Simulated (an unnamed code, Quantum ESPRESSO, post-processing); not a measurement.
# 1T-TiS2, 2 layers, AB stacking: capacitance across a vacuum gap, part 4 of 5

Aim: potential against charge for 1T-TiS2, 2 layers, AB stacking facing a metal electrode, and the capacitance that follows.

Quantum ESPRESSO 7.5; plane-wave DFT, PBE, GBRV ultrasoft pseudopotentials; geometry by the unnamed code with PAW datasets.

So far. Step 7 (SCF with pw.x: charge 0.0302 e): The electrode's potential over the Fermi level goes from 7.656 to 9.494 eV, the far face's from 5.831 to 5.833 eV.

## 8. Ground state: charge 0.0604 e

File q5.in:

```
&control
  prefix = 'q5'
  outdir = './out'
  pseudo_dir = './pseudo'
  calculation = 'scf'
  tprnfor = .true.
/
&system
  ibrav = 0
  nat = 6
  ntyp = 2
  ecutwfc = 40
  ecutrho = 200
  occupations = 'smearing'
  smearing = 'fd'
  degauss = 0.004
  assume_isolated = 'esm'
  esm_bc = 'bc3'
  tot_charge = 0.0604
/
&electrons
  conv_thr = 1e-08
  mixing_beta = 0.4
  electron_maxstep = 120
  mixing_mode = 'local-TF'
  startingpot = 'file'
/
ATOMIC_SPECIES
  S   32.0600  s_pbe_v1.4.uspp.F.UPF
  Ti  47.8670  ti_pbe_v1.4.uspp.F.UPF
CELL_PARAMETERS angstrom
  3.36452520727065 -0.00000000000000 -0.00000000000000
  -1.68226260363533 2.91376430116949 -0.00000000000000
  -0.00000000000000 -0.00000000000000 25.52776578450000
ATOMIC_POSITIONS crystal
  S   0.666666666667 0.333333333333 -0.131155875106
  Ti  0.000000000000 -0.000000000000 -0.074917167663
  S   0.333333333333 0.666666666667 -0.018980912679
  S   -0.000000000000 -0.000000000000 0.097326984185
  Ti  0.333333333333 0.666666666667 0.153263236171
  S   0.666666666667 0.333333333333 0.209501940206
K_POINTS automatic
  24 24 1 0 0 0
```

Run with:

```console
> cp -r out/q4.save out/q5.save
> OMP_NUM_THREADS=1 mpirun -n 4 pw.x -nk 4 -in q5.in > q5.out
```

Log:

```text
[banner, memory and clock lines left out]
Program PWSCF v.7.5 starts
[...]
Message from routine setup:
[...]
number of electrons       =        47.94
     number of Kohn-Sham states=           29
     kinetic-energy cutoff     =      40.0000  Ry
     charge density cutoff     =     200.0000  Ry
[...]
number of k points=    61  Fermi-Dirac smearing, width (Ry)=  0.0040
[...]
Dense  grid:    80827 G-vectors     FFT dimensions: (  30,  30, 225)
[...]
The initial density is read from file :
[...]
negative rho (up, down):  6.342E-03 0.000E+00
     Starting wfcs are   36 randomized atomic wfcs
[...]
negative rho (up, down):  5.506E-03 0.000E+00
[...]
estimated scf accuracy    <       3.01503542 Ry
[...]
negative rho (up, down):  5.678E-03 0.000E+00
[...]
estimated scf accuracy    <       0.19313808 Ry
[...]
negative rho (up, down):  6.654E-03 0.000E+00
[...]
estimated scf accuracy    <       0.13895743 Ry
[...]
negative rho (up, down):  6.544E-03 0.000E+00
[...]
estimated scf accuracy    <       0.03548930 Ry
[...]
negative rho (up, down):  6.245E-03 0.000E+00
[...]
estimated scf accuracy    <       0.03212741 Ry
[...]
negative rho (up, down):  6.245E-03 0.000E+00
[...]
estimated scf accuracy    <       0.02194218 Ry
[...]
negative rho (up, down):  5.158E-03 0.000E+00
[...]
estimated scf accuracy    <       0.03150971 Ry
[...]
negative rho (up, down):  4.701E-03 0.000E+00
[...]
estimated scf accuracy    <       0.00813096 Ry
[...]
negative rho (up, down):  4.691E-03 0.000E+00
[...]
estimated scf accuracy    <       0.00206058 Ry
[...]
negative rho (up, down):  4.696E-03 0.000E+00
[...]
estimated scf accuracy    <       0.00104609 Ry
[...]
negative rho (up, down):  5.351E-03 0.000E+00
[...]
estimated scf accuracy    <       0.00098964 Ry
[...]
negative rho (up, down):  5.387E-03 0.000E+00
[...]
estimated scf accuracy    <       0.00359349 Ry
[...]
negative rho (up, down):  4.788E-03 0.000E+00
[...]
estimated scf accuracy    <       0.00349115 Ry
[...]
negative rho (up, down):  4.845E-03 0.000E+00
[...]
estimated scf accuracy    <       0.00134180 Ry
[...]
negative rho (up, down):  5.143E-03 0.000E+00
[...]
estimated scf accuracy    <       0.00144594 Ry
[...]
negative rho (up, down):  5.666E-03 0.000E+00
[...]
estimated scf accuracy    <       0.00063801 Ry
[...]
negative rho (up, down):  5.722E-03 0.000E+00
[...]
estimated scf accuracy    <       0.00026104 Ry
[...]
negative rho (up, down):  5.702E-03 0.000E+00
[...]
estimated scf accuracy    <       0.00018409 Ry
[...]
negative rho (up, down):  5.777E-03 0.000E+00
[...]
estimated scf accuracy    <       0.00001780 Ry
[...]
negative rho (up, down):  5.780E-03 0.000E+00
[...]
estimated scf accuracy    <       0.00000920 Ry
[...]
negative rho (up, down):  5.846E-03 0.000E+00
[...]
estimated scf accuracy    <       0.00000937 Ry
[...]
negative rho (up, down):  5.936E-03 0.000E+00
[...]
estimated scf accuracy    <       0.00000864 Ry
[...]
negative rho (up, down):  5.934E-03 0.000E+00
[...]
estimated scf accuracy    <       0.00000755 Ry
[...]
negative rho (up, down):  5.956E-03 0.000E+00
[...]
estimated scf accuracy    <       0.00000777 Ry
[...]
negative rho (up, down):  5.925E-03 0.000E+00
[...]
estimated scf accuracy    <       0.00000832 Ry
[...]
negative rho (up, down):  5.975E-03 0.000E+00
[...]
estimated scf accuracy    <       0.00000428 Ry
[...]
negative rho (up, down):  6.208E-03 0.000E+00
[...]
estimated scf accuracy    <       0.00000237 Ry
[...]
negative rho (up, down):  6.335E-03 0.000E+00
[...]
estimated scf accuracy    <       0.00000194 Ry
[...]
negative rho (up, down):  6.342E-03 0.000E+00
[...]
estimated scf accuracy    <       0.00000062 Ry
[...]
negative rho (up, down):  6.336E-03 0.000E+00
[...]
estimated scf accuracy    <       0.00000070 Ry
[...]
negative rho (up, down):  6.348E-03 0.000E+00
[...]
estimated scf accuracy    <       0.00000067 Ry
[...]
negative rho (up, down):  6.340E-03 0.000E+00
[...]
estimated scf accuracy    <       0.00000066 Ry
[...]
negative rho (up, down):  6.360E-03 0.000E+00
[...]
estimated scf accuracy    <       0.00000063 Ry
[...]
negative rho (up, down):  6.377E-03 0.000E+00
[...]
estimated scf accuracy    <       0.00000015 Ry
[...]
negative rho (up, down):  6.384E-03 0.000E+00
[...]
estimated scf accuracy    <       0.00000025 Ry
[...]
negative rho (up, down):  6.396E-03 0.000E+00
[...]
estimated scf accuracy    <       0.00000032 Ry
[...]
negative rho (up, down):  6.388E-03 0.000E+00
[...]
estimated scf accuracy    <       0.00000023 Ry
[...]
negative rho (up, down):  6.386E-03 0.000E+00
[...]
estimated scf accuracy    <       0.00000020 Ry
[...]
negative rho (up, down):  6.377E-03 0.000E+00
[...]
estimated scf accuracy    <       0.00000011 Ry
[...]
negative rho (up, down):  6.374E-03 0.000E+00
[...]
estimated scf accuracy    <       0.00000006 Ry
[...]
negative rho (up, down):  6.388E-03 0.000E+00
[...]
estimated scf accuracy    <       0.00000005 Ry
[...]
negative rho (up, down):  6.394E-03 0.000E+00
[...]
estimated scf accuracy    <       0.00000004 Ry
[...]
negative rho (up, down):  6.398E-03 0.000E+00
[...]
the Fermi energy is   -13.2041 ev
!    total energy              =    -335.41937728 Ry
     estimated scf accuracy    <          5.6E-09 Ry
     smearing contrib. (-TS)   =      -0.00047839 Ry
     internal energy E=F+TS    =    -335.41889889 Ry
[...]
one-electron contribution =  -31270.74792109 Ry
     hartree contribution      =   15614.68621827 Ry
     xc contribution           =     -69.83524449 Ry
     ewald contribution        =   15390.47804842 Ry
     convergence has been achieved in  43 iterations
     negative rho (up, down):  6.398E-03 0.000E+00
[...]
Total force =     0.011452     Total SCF correction =     0.000264
[...]
```

Numbers from this step:

- Fermi energy: -13.20 eV
- vacuum line at the lower end of the cell, over the Fermi level: 5.845 eV
- slope of the potential above: 1.115 eV/Å
- vacuum line at the upper end of the cell, over the Fermi level: 13.20 eV

The electrode's potential over the Fermi level goes from 9.494 to 13.204 eV, the far face's from 5.833 to 5.845 eV.

Gauss's law asks for a slope of 180.95 q/A = 1.115 eV/Å in the gap; the run gives 1.115.

Each curve counts from the Fermi level of its own run.

The potential energy (potential at -0.0302 e) oscillates, so the rows of the table below give means over windows of 2 Å about each position, cut where the curve ends. Its maxima inside the range that stand out by 2 % of the span (Å: eV): -2.7: -5.70, -1.1: -5.78, 1.0: 4.93, 3.2: -5.84, 4.7: -5.71, 7.2: 5.16. Its minima: -3.3: -11.6, -1.9: -14.8, -0.6: -11.6, 2.5: -11.6, 3.9: -14.8, 5.3: -11.6.

The runs together. Potential energy against z; means over each step:

```
z (Å)  potential at -0.0302 e (eV)  potential at -0.0151 e (eV)  potential at 0 e (eV)  potential at 0.0151 e (eV)  potential at 0.0302 e (eV)  potential at 0.0604 e (eV)
  -12                         5.83                         5.83                   5.83                        5.83                        5.83                        5.85
  -10                         5.83                         5.83                   5.83                        5.83                        5.83                        5.85
   -8                         5.83                         5.83                   5.83                        5.83                        5.83                        5.85
   -6                         5.79                         5.79                   5.79                        5.79                        5.79                        5.81
   -4                        -1.97                        -1.97                  -1.97                       -1.97                       -1.97                       -1.96
   -2                        -9.48                        -9.48                  -9.48                       -9.48                       -9.48                       -9.47
    0                        -3.23                        -3.23                  -3.22                       -3.22                       -3.21                       -3.19
    2                        -3.25                        -3.24                  -3.22                       -3.20                       -3.17                       -3.10
    4                        -9.52                        -9.49                  -9.47                       -9.43                       -9.40                       -9.30
    6                        -2.15                        -2.07                  -1.98                       -1.89                       -1.79                       -1.57
    8                         4.82                         5.30                   5.79                        6.29                        6.81                        7.87
   10                         3.76                         4.79                   5.83                        6.89                        7.95                        10.1
   12                         2.73                         4.27                   5.83                        7.40                        8.99                        12.2
```

## 9. Potential against charge, and the capacitance

Read from the output:

- mean capacitance (straight-line fit): 1.348 μF/cm²
- effective gap ε₀/C: 6.568 Å

The electrode's potential less the Fermi level by charge of the slab:

```
charge of the slab (1e13 e/cm²)  electrode's potential less the Fermi level (eV)
                          -3.08                                             2.22
                          -1.54                                             4.02
                           0.00                                             5.83
                           1.54                                             7.66
                           3.08                                             9.49
                           6.16                                             13.2
```

Table of differential capacitance by charge of the slab:

```
charge of the slab (1e13 e/cm²)  differential capacitance (μF/cm²)
                          -2.31                               1.37
                          -0.77                               1.36
                           0.77                               1.35
                           2.31                               1.34
                           4.62                               1.33
```

[end of part 4 of 5]

[Logs are printed without paths, hosts, clocks, repeated set-up lines and the standing remarks that a program may print on its own settings, such as how far it seeks lower states.]

[Hosts, paths, dates, database ids (printed as entryN), source tags and the programs' standing remarks are cut or masked in the printed files.]

[Maps of the electrostatic potential energy from the unnamed code leave out the sawtooth potential of an applied field or a dipole correction, so their vacuum need not be flat; planar profiles and work functions include it.]
